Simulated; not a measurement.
# LiF (model cell, started as zinc blende): from the cell to its phonons, part 3 of 3

How does LiF (model cell, started as zinc blende) vibrate, and is this structure a minimum?

DFT PBEsol, scalar-relativistic, plane waves, PAW.

So far. Step 4 (Relaxing to small forces for the phonons): The forces vanish by symmetry and the pressure is -0.006 GPa, within the tolerances set. The cell now holds 10.02 Å³/atom. Step 5 (Linear response at the zone centre): Before it was imposed, the acoustic sum rule was missed by 3.6e-5 eV/Å² and the charge sum rule by 1.4e-5 e. Small misses are needed for a sound result but don't prove that mesh and cutoff are converged. The relaxed cell has a = 4.311 Å (conventional setting).

The structure was built from a prototype and need not be the compound's stable phase.

## 6. Phonons on a q mesh

Stability and thermal properties need the whole zone. Linear response on a 4×4×4 q mesh gives force constants as far as a supercell of that size would, and the tensors from the zone-centre run are typed in so that the long-range dipole term is interpolated apart.

Contents of input.yaml:

```yaml
crystal:
  lattice:
    - [0.0, 2.1556418767, 2.1556418767]
    - [2.1556418767, 0.0, 2.1556418767]
    - [2.1556418767, 2.1556418767, 0.0]
  atoms:
    - { symbol: Li, position: [0.0, 0.0, 0.0] }
    - { symbol: F, position: [0.25, 0.25, 0.25] }
kpoints:
  mp_grid: { grid: [8, 8, 8] }
hamiltonian:
  xc: pbesol
scf:
  occupations: { method: fixed }
output:
  eigenvalues: true
phonons:
  method: dfpt
  qmesh: [4, 4, 4]
  temperatures: { t_max: 1000, t_step: 50 }
  qpath:
    path:
      - [[0.0, 0.0, 0.0], [-0.5, -0.5, 0.0], [-0.375, -0.375, 0.25]]
      - [[-0.375, 0.0, 0.375], [0.0, 0.0, 0.0], [0.0, 0.0, 0.5], [-0.5, -0.25, 0.25], [-0.5, -0.5, 0.0]]
    npoints: 10
  non_analytic_term:
    high_frequency_dielectric_tensor: [[1.9043, 0.0, 0.0], [0.0, 1.9043, 0.0], [0.0, 0.0, 1.9043]]
    born_effective_charges:
      - { species: Li, tensor: [[0.9842, 0.0, 0.0], [0.0, 0.9842, 0.0], [0.0, 0.0, 0.9842]] }
      - { species: F, tensor: [[-0.9842, 0.0, 0.0], [0.0, -0.9842, 0.0], [0.0, 0.0, -0.9842]] }
    source: "zone-centre run at this cell"
```

Launch:

```bash
$ dft run input.yaml --threads 4 --pin off --max-ram 7168MiB --backend cpu --events-out ev --progress --plain --runs-dir out
```

Numbers of over 12 decimals in the logs are rounded to 6 here.

The log of the run:

```text
Warning: phonons: the dynamical matrix that this run interpolates holds no multipole term above the dipole-dipole one, and a site of this crystal is no centre of inversion, so its interpolated transverse optical and acoustic branches and sound speeds can stay off near Gamma, and the density of states and the thermodynamics with them. What a run solves at a wave vector of phonons.qpoints, Gamma apart, where the deck admits one, is free of this, and under fd what a larger phonons.supercell samples
[...]
Crystal: 2 atoms, lattice volume = 20.034 Å³
Basis set: ecut = 420 eV, 387 PW (Γ), exchange–correlation on 48×48×48 points (8 copies of the dense FFT grid, shifted against one another)
Bands: 9, of which v1, the nominal top of the filled ones, is band 5 counted from 1 (4 counted from 0)
Symmetry: 24 space group operations
k-points: 29 of 512 (time reversal used)
[...]
SCF iter   1: F=—  HF=-1006.497745 eV  |F-HF|=—  |Δ(HF+E_count)|=         —  Δρ=1.28e-2  dr2=2.01e-2  ethr=1.77e-3  ⟨swp⟩=4.0  Hψ=1515  notcnv=0  defer=44
[...]
SCF iter   7: F=-1006.491067 eV  HF=-1006.491067 eV  |F-HF|=1.14e-13  |Δ(HF+E_count)|=  1.05e-10  Δρ=3.32e-8  dr2=1.07e-13  ethr=1.00e-12  ⟨swp⟩=6.0  Hψ=1228  notcnv=0
SCF 1 converged in 7 iterations: F = -1006.491067 eV  dr2 = 1.07e-13
[...]
NSCF: frozen V_eff on 29 k-points
[...]
DFPT response loops at q = (0, 0, 0) (fractional): preconditioner auto → none (the input reference at scf.mixing.eps_inf says where Resta's filter doesn't serve); β = 0.50; Broyden in place of MSR1
[...]
SCF converged after 7 iterations
Free energy (F): -1006.491067 eV
[...]
Internal energy: -1006.491067 eV  (E = F + TS)
E sigma→0 (E₀):  -1006.491067 eV
Fermi energy:    -1.036325 eV
[...]
--- Band table (eV; the first three rows and the last of 29) ---
[...]
--- Phonons (Γ-DFPT): 2 representative perturbations + reference (Σ response iterations 7) ---
  ASR residual: 1.405e-5 → 0.000e0 eV/Å²; symmetrization residual: 8.996e-7 eV/Å²
  ASR residual per site (eV/Å²): 1.41e-5 8.89e-6
  Γ frequencies (cm⁻¹): 0.00 0.00 0.00 430.90 430.90 430.90
--- Phonons (arbitrary-q DFPT): 8 irreducible q on the 4×4×4 mesh ---
  q = [0.0000, 0.0000, 0.0000] (star 1, of the zone-centre solve; hermiticity 5.18e-7, symmetrization 4.80e-13): -0.00 -0.00 0.00 430.90 430.90 430.90
  q = [0.0000, 0.0000, 0.2500] (star 8, 2 solved perturbations on 288 of 512 k-point pairs; hermiticity 2.76e-7, symmetrization 2.37e-13): 85.44 85.44 224.90 431.89 431.89 619.84
[...]
q = [0.0000, 0.2500, 0.2500] (star 6, 4 solved perturbations in 528 linear systems a pass and spin channel, the states on 164 of 512 k-point pairs; hermiticity 2.95e-7, symmetrization 6.84e-14): 142.15 142.15 208.03 436.76 436.76 616.80
[...]
sum rule: each row above includes the acoustic sum rule's correction from the zone centre's row sums; it moved no ω² by more than (0.74 cm⁻¹)²
  mesh force constants: q→R imaginary residual 1.13e-18; ASR residual 1.405e-5 → 0.000e0 eV/Å²; symmetrization residual 2.665e-15 eV/Å²
  interpolated dispersion: 63 rows × 6 modes
  density of states and harmonic sums: on the 28×28×28 q-mesh, interpolated from the force constants of a 4×4×4 supercell (with the dipole–dipole term of supplied tensors)
  largest difference from the sums on the solved wave vectors: F 8.66e-3 eV, S 1.27e-5 and C_V 3.97e-6 eV/K
  zero-point energy: 0.128609 eV/cell   skipped modes (ω ≤ 0): 3   left out of the sums: 2.28e-5 of the cell's modes: C_V's classical limit lies that fraction below 3 k_B per atom; for a crystal, a wire or a layer, F and S can be off by more, and a phonons.interpolated_qmesh denser along its periods is the remedy for the sampling
```

The job ended after 50 s (4 threads of Arm Neoverse N1, shared host; peak memory 0.49 GiB; 2.2 min of CPU time).

Numbers from this step:

```
sum-rule residual before enforcement                       : 1.41e-5 eV/Å²
lowest frequency on the path                               : 0 cm⁻¹
highest frequency on the path or at a solved wavevector    : 656.9 cm⁻¹
mean frequency                                             : 345.8 cm⁻¹
Debye temperature (second moment)                          : 701 K
logarithmic mean frequency                                 : 305.4 cm⁻¹
lowest mode on the q mesh (acoustic modes at Γ apart)      : 85.44 cm⁻¹
zero-point energy per atom                                 : 64.3 meV
heat capacity at 300 K                                     : 19.52 J/(mol atoms K)
vibrational entropy at 300 K                               : 18.46 J/(mol atoms K)
edges of the widest gap between branches, on path and mesh : 347.9, 430.9 cm⁻¹
```

Frequencies (cm⁻¹) solved at each irreducible wavevector; negative means imaginary. Frequencies by wavevector, by row:

| q in reciprocal lattice units | star | mode 1 | mode 2 | mode 3 | mode 4 | mode 5 | mode 6 |
| --- | --- | --- | --- | --- | --- | --- | --- |
| 0 0 0 | 1 | 0 | 0 | 0 | 430.9 | 430.9 | 430.9 |
| 0 0 0.25 | 8 | 85.4 | 85.4 | 224.9 | 431.9 | 431.9 | 619.8 |
| 0 0 -0.5 | 4 | 121 | 121 | 347.9 | 432.8 | 432.8 | 562.7 |
| 0 0.25 0.25 | 6 | 142.2 | 142.2 | 208 | 436.8 | 436.8 | 616.8 |
| 0 0.25 -0.5 | 24 | 169.7 | 224.8 | 311.3 | 436.4 | 454.6 | 540.2 |
| 0 0.25 -0.25 | 12 | 126.4 | 231.8 | 278.6 | 431.6 | 459.3 | 553 |
| 0 -0.5 -0.5 | 3 | 206.3 | 206.3 | 334 | 440.1 | 440.1 | 552.6 |
| 0.25 -0.5 -0.25 | 6 | 244 | 259.3 | 299.8 | 441.5 | 479.4 | 484.7 |

Interpolated from a 4×4×4 q mesh, with the LO-TO term (at Γ the limit along the path; where Γ stands inside the path, tables give the limit on arrival). Phonon branches along the path, in cm⁻¹:

| point | branch 1 | branch 2 | branch 3 | branch 4 | branch 5 | branch 6 |
| --- | --- | --- | --- | --- | --- | --- |
| Γ | 0 | 0 | 0 | 431 | 431 | 657 |
| halfway | 142 | 142 | 208 | 437 | 437 | 617 |
| X | 206 | 206 | 334 | 440 | 440 | 553 |
| halfway | 200 | 233 | 328 | 439 | 445 | 541 |
| U | 182 | 278 | 310 | 437 | 463 | 513 |
| jump to K | 182 | 278 | 310 | 437 | 463 | 513 |
| halfway | 92 | 178 | 230 | 431 | 446 | 597 |
| Γ | 0 | 0 | 0 | 431 | 431 | 657 |
| halfway | 85 | 85 | 225 | 432 | 432 | 620 |
| L | 121 | 121 | 348 | 433 | 433 | 563 |
| halfway | 164 | 216 | 330 | 435 | 461 | 524 |
| W | 244 | 259 | 300 | 442 | 479 | 485 |
| halfway | 225 | 228 | 322 | 441 | 449 | 530 |
| X | 206 | 206 | 334 | 440 | 440 | 553 |

The phonon branches as a text plot (rows in cm⁻¹):

```
    643 |******                   **********
    616 |      *                 *          **
    588 |       **              *             **
    561 |         *****        *                ****           **
    534 |              **    **                     ***      **
    506 |                ****                          **   *
    479 |                  **                          *****
    452 |       ***********  *****                 **** *********
    424 |*******         *******************************
    397 |
    370 |
    342 |            **                         *******        **
    315 |         ***  *****                   *       **  ****
    287 |        *        *****               *          **
    260 |               **  *  *             *          ****
    233 |       *      *     ** *           *          * ******
    205 |      *  *******      * *                   ** *      **
    178 |    ** **       ***    *          *        *  *
    151 |      *            *    ***      *        ****
    123 |   ***              ***               *****
     96 |  **                   * ***    *  ***
     68 |  *                     *  *      *
     41 | *                       ****  ***
     14 |*                           ****
         Γ           X  U|K            Γ         L        W     X
```

Tetrahedra on a 28×28×28 mesh, mean over bins of 10 cm-1. Interpolated from a 4×4×4 q mesh. The phonon density of states by wavenumber; read off at these points:

| wavenumber (cm⁻¹) | phonon density of states (1/cm⁻¹/cell) |
| --- | --- |
| 5 | 1.0e-5 |
| 25 | 3.6e-4 |
| 45 | 0.00112 |
| 75 | 0.00294 |
| 95 | 0.00489 |
| 115 | 0.00858 |
| 135 | 0.0129 |
| 165 | 0.0141 |
| 185 | 0.0149 |
| 205 | 0.0152 |
| 225 | 0.0111 |
| 255 | 0.0101 |
| 275 | 0.00758 |
| 295 | 0.00815 |
| 305 | 0.0194 |
| 315 | 0.0174 |
| 345 | 0.00202 |
| 365 | 0 |
| 385 | 0 |
| 405 | 0 |
| 435 | 0.117 |
| 455 | 0.0231 |
| 475 | 0.00793 |
| 495 | 0.00291 |
| 525 | 0.00883 |
| 545 | 0.0102 |
| 565 | 0.00851 |
| 585 | 0.00592 |
| 615 | 0.00399 |
| 635 | 0.00271 |
| 655 | 6.0e-4 |

The partial phonon density of states has structure finer than the step of the table below, so its rows give means over 20 cm⁻¹, whole bins alone (the curve runs from -10 to 685 cm⁻¹). Peaks (cm⁻¹: height): F 191.1: 0.0124, 309.1: 0.0179, 435.9: 0.0207; Li 435.9: 0.0712, 545.2: 0.0105.

Phonopy on the run's constants, 21x21x21 mesh, Gaussian sigma 5.0 cm-1. Interpolated from a 4×4×4 q mesh. Partial phonon density of states against wavenumber; means over each step; values in 1/cm⁻¹/cell:

| wavenumber (cm⁻¹) | F | Li |
| --- | --- | --- |
| 0 | 2.2e-5 | 8.0e-6 |
| 20 | 1.9e-4 | 6.8e-5 |
| 40 | 7.3e-4 | 2.6e-4 |
| 60 | 0.00144 | 5.1e-4 |
| 80 | 0.00254 | 8.7e-4 |
| 100 | 0.00432 | 0.00143 |
| 120 | 0.00779 | 0.00246 |
| 140 | 0.0100 | 0.00300 |
| 160 | 0.0109 | 0.00303 |
| 180 | 0.0117 | 0.00298 |
| 200 | 0.0121 | 0.00279 |
| 220 | 0.00991 | 0.00203 |
| 240 | 0.00866 | 0.00156 |
| 260 | 0.00850 | 0.00137 |
| 280 | 0.00653 | 9.6e-4 |
| 300 | 0.0125 | 9.2e-4 |
| 320 | 0.0130 | 4.9e-4 |
| 340 | 0.00418 | 7.2e-5 |
| 360 | 1.6e-4 | 7.0e-7 |
| 380 | 0 | 0 |
| 400 | 7.5e-8 | 2.3e-7 |
| 420 | 0.00280 | 0.00904 |
| 440 | 0.0139 | 0.0501 |
| 460 | 0.00300 | 0.0167 |
| 480 | 4.7e-4 | 0.00453 |
| 500 | 9.5e-5 | 0.00462 |
| 520 | 2.3e-4 | 0.00809 |
| 540 | 4.4e-4 | 0.00933 |
| 560 | 7.0e-4 | 0.00833 |
| 580 | 8.5e-4 | 0.00557 |
| 600 | 8.8e-4 | 0.00407 |
| 620 | 7.8e-4 | 0.00290 |
| 640 | 5.5e-4 | 0.00174 |
| 660 | 1.0e-4 | 3.0e-4 |

Second derivatives of the energy by pair, one row for each kind of neighbour of each atom listed. Each entry sums the pair over the periodic images of the supercell that the q mesh stands for, and in a polar crystal it holds the long-range dipole part too. Force constants by pair, by row:

| atom | neighbour | distance (Å) | third of the trace (eV/Å²) | along the pair's line (eV/Å²) |
| --- | --- | --- | --- | --- |
| Li1 | itself | 0 | 5.197 | – |
| Li1 | F | 1.867 | -1.205 | -2.203 |
| Li1 | Li | 3.049 | -0.0442 | -0.6358 |
| Li1 | F | 3.575 | 0.0084 | 0.3129 |
| Li1 | Li | 4.311 | -0.01 | -0.1708 |
| Li1 | F | 4.698 | 0.0404 | 0.2009 |
| Li1 | Li | 5.28 | -0.028 | -0.1245 |
| Li1 | F | 5.601 | 0.02 | 0.0858 |
| Li1 | F | 5.601 | 0.0134 | 0.0791 |
| F2 | itself | 0 | 5.594 | – |
| F2 | Li | 1.867 | -1.205 | -2.203 |
| F2 | F | 3.049 | -0.0844 | -0.6947 |
| F2 | Li | 3.575 | 0.0084 | 0.3129 |
| F2 | F | 4.311 | -0.0087 | -0.1584 |
| F2 | Li | 4.698 | 0.0404 | 0.2009 |
| F2 | F | 5.28 | -0.022 | -0.1146 |
| F2 | Li | 5.601 | 0.0134 | 0.0791 |
| F2 | Li | 5.601 | 0.02 | 0.0858 |

Harmonic thermodynamic functions per atom, from the density of states. Interpolated from a 4×4×4 q mesh. Thermodynamic functions, by row:

| T (K) | F_vib (meV/atom) | S (J/mol-atom/K) | C_V (J/mol-atom/K) |
| --- | --- | --- | --- |
| 0 | 64.3 | 0 | 0 |
| 50 | 64.2 | 0.789 | 2.066 |
| 100 | 63.09 | 3.723 | 7.027 |
| 200 | 55.32 | 11.36 | 15.27 |
| 300 | 39.76 | 18.46 | 19.52 |
| 400 | 17.45 | 24.4 | 21.59 |
| 500 | -10.47 | 29.34 | 22.7 |
| 600 | -43.11 | 33.54 | 23.34 |
| 700 | -79.81 | 37.17 | 23.75 |
| 800 | -120 | 40.37 | 24.02 |
| 900 | -163.4 | 43.2 | 24.21 |
| 1000 | -209.5 | 45.76 | 24.34 |

Harmonic mean-square displacement, third of the trace. Interpolated from a 4×4×4 q mesh. Mean square displacements, by row:

| T (K) | Li1 U_eq (Å²) | F2 U_eq (Å²) |
| --- | --- | --- |
| 0 | 0.00689 | 0.00438 |
| 100 | 0.00839 | 0.00604 |
| 300 | 0.01537 | 0.01355 |
| 600 | 0.02809 | 0.02607 |

Symmetry leaves 8 wavevectors to solve. The lowest mode among them, the acoustic zeros apart, lies at q = (0, 0, 0.25) and is real, 85.4 cm⁻¹.

## 7. Isotope substitution

An isotope changes the mass and not the force constants, so no new electronic calculation is needed; the shifts show which modes move this element.

The same force constants with the mass of Li changed from 6.940 to 6.015 u (phonopy, no LO-TO term). Both lists are sorted by frequency; levels can cross, so a row need not hold one and the same mode. Modes under 3 cm⁻¹ are left out. Isotope shifts, by row:

| q | rank | natural mass (cm⁻¹) | changed mass (cm⁻¹) |
| --- | --- | --- | --- |
| 0 0 0 | 4 | 430.9 | 454.5 |
| 0 0 0 | 5 | 430.9 | 454.5 |
| 0 0 0 | 6 | 430.9 | 454.5 |
| 0 0 0.25 | 1 | 85.44 | 86.92 |
| 0 0 0.25 | 2 | 85.44 | 86.92 |
| 0 0 0.25 | 3 | 224.9 | 228 |
| 0 0 0.25 | 4 | 431.9 | 456 |
| 0 0 0.25 | 5 | 431.9 | 456 |
| 0 0 0.25 | 6 | 619.8 | 656.8 |
| 0 0 -0.5 | 1 | 121 | 123 |
| 0 0 -0.5 | 2 | 121 | 123 |
| 0 0 -0.5 | 3 | 347.9 | 348 |
| 0 0 -0.5 | 4 | 432.8 | 457.5 |
| 0 0 -0.5 | 5 | 432.8 | 457.5 |
| 0 0 -0.5 | 6 | 562.7 | 604.2 |
| 0 0.25 0.25 | 1 | 142.2 | 144.4 |
| 0 0.25 0.25 | 2 | 142.2 | 144.4 |
| 0 0.25 0.25 | 3 | 208 | 210.9 |
| 0 0.25 0.25 | 4 | 436.8 | 461.9 |
| 0 0.25 0.25 | 5 | 436.8 | 461.9 |
| 0 0.25 0.25 | 6 | 616.8 | 653.3 |

A mode of this element alone would shift by +7.41 %. The highest zone-centre frequency without the field goes from 430.9 to 454.5 cm⁻¹ (+5.5 %). The product of the frequency ratios over all optical modes at Γ is 1.174; the product rule, (m/m′)^(3k/2) (M′/M)^(3/2) with k = 1 such atoms and M the mass of the cell, gives 1.174.

## 8. Outcome

| Item | Value |
| --- | --- |
| space group after relaxation (within 0.01 Å) | F-43m |
| volume per atom | 10.0 Å³ |
| gap on the k-mesh | 7.67 eV |
| highest optical mode at the zone centre (no LO-TO term) | 431 cm⁻¹ |
| top of the zone-centre spectrum with the field | 657 cm⁻¹ |
| lowest optical zone-centre mode | 431 cm⁻¹ |
| mean high-frequency dielectric constant | 1.90 |
| mean static dielectric constant | 4.42 |
| largest Born charge (third of the trace) | 0.984 e |
| lowest mode on the q mesh (acoustic modes at Γ apart) | 85.4 cm⁻¹ |
| highest frequency on the path or at a solved wavevector | 657 cm⁻¹ |
| zero-point energy per atom | 64.3 meV |
| heat capacity at 300 K | 19.5 J/(mol atoms K) |
| vibrational entropy at 300 K | 18.5 J/(mol atoms K) |
| Debye temperature (second moment) | 701 K |
| imaginary modes on the 4×4×4 q mesh | none |

**Reading.** The structure is a minimum as far as tested: no mode is imaginary at the 8 irreducible wavevectors of the 4×4×4 mesh, and the softest away from the acoustic zeros lies at 85 cm⁻¹. Without the field, the optical modes at Γ form one degenerate level at 431 cm⁻¹. The highest mode in this list at Γ, 430.9 cm⁻¹, is mostly motion of Li (73 % of the kinetic energy). With the macroscopic field of the longitudinal modes the top of the zone-centre spectrum lies at 657 cm⁻¹, against 431 cm⁻¹ without it. Lattice motion raises the mean dielectric constant from 1.904 to 4.425. The strongest infrared line is at 431 cm⁻¹. Averaged over orientations, the strongest Raman line at 532 nm and 300 K is at 431 cm⁻¹, among the modes without the field; their longitudinal partners can be Raman active too. On the path and the mesh, the widest gap between branches runs from 348 to 431 cm⁻¹. The program warns that the interpolation holds no quadrupole term, so branches close to Γ can be off in this crystal. The starting cell was built on a prototype and not taken from a measurement, so the phase need not exist. These are harmonic frequencies at zero temperature: anharmonic shifts, linewidths and thermal expansion are left out.

[Logs are printed without paths, hosts, clocks, repeated set-up lines and the standing remarks that a program may print on its own settings, such as how far it seeks lower states.]

[Hosts, paths, dates, database ids (printed as entryN), source tags and the programs' standing remarks are cut or masked in the printed files.]
